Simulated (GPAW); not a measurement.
# Energy mapping worked by hand: 1 ML Co on Au(001), 3 substrate layers

Aim: get Heisenberg couplings of 1 ML Co on Au(001), 3 substrate layers from the energies of collinear orders, with pencil and paper, and test them on an order left out of the fit.

Program: GPAW 26.7.0. Level of theory: PBE; plane waves with GPAW's PAW setups, scalar-relativistic. Results are calculated unless marked as measured.

**1. The starting structure**

The cell holds 4 atoms: 3 Au and 1 Co. Cell: a = 2.878 Å, b = 2.878 Å, c = 19.828 Å, α = 90.0°, β = 90.0°, γ = 90.0°. pseudomorphic film on the substrate's lattice, hard-sphere layer spacings, unrelaxed, 14 A of vacuum. Vacuum lies along c.

**2. The parallel order**

All energies count from this run.

The input, order1.py:

```python
import json
import numpy as np
from ase import Atoms
from ase.parallel import paropen, parprint
from gpaw import GPAW

atoms = Atoms(['Au', 'Au', 'Au', 'Co'],
    cell=[[2.877925, 0.0, 0.0],
         [0.0, 2.877925, 0.0],
         [0.0, 0.0, 19.827639]],
    scaled_positions=[[0.0, 0.0, 0.353043],
         [0.5, 0.5, 0.455677],
         [0.0, 0.0, 0.558312],
         [0.5, 0.5, 0.646957]],
    pbc=True,
    magmoms=[0.0, 0.0, 0.0, 2.0])
atoms.calc = GPAW(mode={'name': 'pw', 'ecut': 500},
    xc='PBE',
    kpts={'size': (12, 12, 1), 'gamma': True},
    occupations={'name': 'fermi-dirac', 'width': 0.05},
    convergence={'density': 1e-05, 'energy': 1e-05},
    maxiter=250,
    symmetry={'tolerance': 1e-4},
    txt='order1.txt')
e = atoms.get_potential_energy(force_consistent=True)
res = {'free_energy': e, 'energy_sigma0': atoms.get_potential_energy(), 'fermi_energy': atoms.calc.get_fermi_level()}
res['moments'] = atoms.get_magnetic_moments().tolist()
res['total'] = atoms.get_magnetic_moment()
parprint('site moments (muB):', np.round(res['moments'], 3))
parprint(f"total moment: {res['total']:.3f} muB")
parprint(f'free energy: {e:.6f} eV')
atoms.calc.write('order1.gpw')
with paropen('results.json', 'w') as f:
    json.dump(res, f)
```

The run is started by

```
> OMP_NUM_THREADS=1 mpirun -n 4 gpaw python order1.py > order1.log
```

Numbers of over 12 decimals in the logs are rounded to 6 here.

What it wrote:

```text
site moments (muB): [-0.008 -0.012  0.022  1.959]
total moment: 1.922 muB
free energy: -15.366105 eV

--- order1.txt ---
Input parameters:
  mode=PW(ecut=500),
  convergence={'density': 1e-05, 'energy': 1e-05},
  kpts=MonkhorstPack(size=(12, 12, 1), gamma=True),
  maxiter=250,
  occupations=Occupations(name='fermi-dirac', width=0.05),
  symmetry=Symmetry(tolerance=0.0001),
  xc=XC(name='PBE')

[...]
|         17 |        -1.232 |     1.000 |        -1.015 |     1.000 |
|         18 |        -1.094 |     1.000 |        -0.434 |     1.000 |
[...]
|         27 |         7.338 |     0.000 |         7.330 |     0.000 |
|         28 |         8.405 |     0.000 |         8.419 |     0.000 |
|         29 |        11.064 |     0.000 |        11.049 |     0.000 |
|         30 |        11.356 |     0.000 |        11.385 |     0.000 |

No gap
No difference between direct/indirect transitions

[key lines of the parts left out:]
Free energy:     -15.366105
Converged in 24 steps
dipole moment: (-19.732773, -19.732773, 0.042799)  # |e|*Ang
Fermi level: 0.901
```

Wall time 33 s (4 MPI ranks of Intel Xeon 6975P-C (Granite Rapids), shared host); peak memory 1 GiB; 2.2 min of CPU time.

Spin moment in the augmentation sphere by atom:

```tsv
atom	spin moment in the augmentation sphere (μB)
Au1	-0.01
Au2	-0.01
Au3	0.02
Co4	1.96
```

This step gave:

* magnetization: 1.922 μB
* final state: ferromagnetic

After 24 cycles the largest moment stands at 1.96 μB.

**3. The orders used for the fit**

The other orders were run with the same settings, on meshes that hold the same points. Free energies (smearing 0.05 eV, its entropy term included) are divided by the number of Co atoms; q is in fractions of the reciprocal vectors of the first run's cell.

```tsv
order	atoms	mesh	free energy (eV)	eV per Co	largest moment (μB)
F +	4	12×12×1	-15.3661	-15.3661	1.96
AF q=(0,1/2,0) +-	8	12×6×1	-30.5833	-15.2916	1.89
```

**4. Counting neighbours**

With E = −Σ J e_i·e_j over ordered pairs of unit vectors, turning a neighbour from parallel to opposed costs 2J a Co atom. So an order lies 2 Σ n J over the parallel one, n being the opposed neighbours in each shell.

```tsv
shell	distance (Å)	neighbours	opposed in AF q=(0,1/2,0) +-	opposed in AF q=(1/2,1/2,0) +-
J1	2.88	4	2	4
J2	4.07	4	4	0
```

Only J1 is kept.

**5. Solving**

```
2 × 2 × J1 = +74.46 meV    (AF q=(0,1/2,0) +-)
J1 = +18.61 meV
```

**6. The test**

The couplings now give the orders that were left out:

```
2 × 4 × (+18.61) = +148.88 meV    (AF q=(1/2,1/2,0) +-)
```

The runs themselves:

```tsv
order	atoms	mesh	free energy (eV)	eV per Co	largest moment (μB)	over the parallel order (meV)	foretold (meV)
AF q=(1/2,1/2,0) +-	8	6×12×1	-30.2715	-15.1357	1.86	+230.36	+148.88
```

**7. One more shell**

The miss asks for the next shell, which takes one more order into the fit and leaves none for a test.

```
2 × 2 × J1 + 2 × 4 × J2 = +74.46 meV    (AF q=(0,1/2,0) +-)
2 × 4 × J1 = +230.36 meV    (AF q=(1/2,1/2,0) +-)
J1 = +28.80 meV
J2 = -5.09 meV
```

**8. Summary of results**

```json
{
  "J1 (Co–Co at 2.88 Å)": "18.6 meV",
  "largest miss on the orders left out": "81 meV",
  "J1 with 2 shells": "28.8 meV",
  "J2 with 2 shells": "-5.09 meV"
}
```

The model misses the order left out by 81 meV, 35 % of the span of the orders, so it fails: these couplings alone don't describe the crystal. With the next shell added the couplings are J1 = +28.80 and J2 = -5.09 meV, untested. The first dropped shell that the test feels is J2 at 4.07 Å. The site moments spread by 5.2 % over the orders. In a metal couplings reach far, and the mesh was not tested. The couplings are effective ones: further shells with opposed neighbours are folded into them or show in the miss. No mean-field temperature is given: it needs a model that holds, an unfrustrated order and couplings in all three dimensions.

[Logs and program files are shortened in this print: banners, set-up blocks, solver, clock and traceback lines can be left out without a mark of their own.]

[Logs are printed without paths, hosts, clocks, repeated set-up lines and the standing remarks that a program may print on its own settings, such as how far it seeks lower states.]

[Hosts, paths, dates, database ids (printed as entryN), source tags and the programs' standing remarks are cut or masked in the printed files.]

[Where a cell is said to come from a database of computed structures, the database is the Materials Project.]
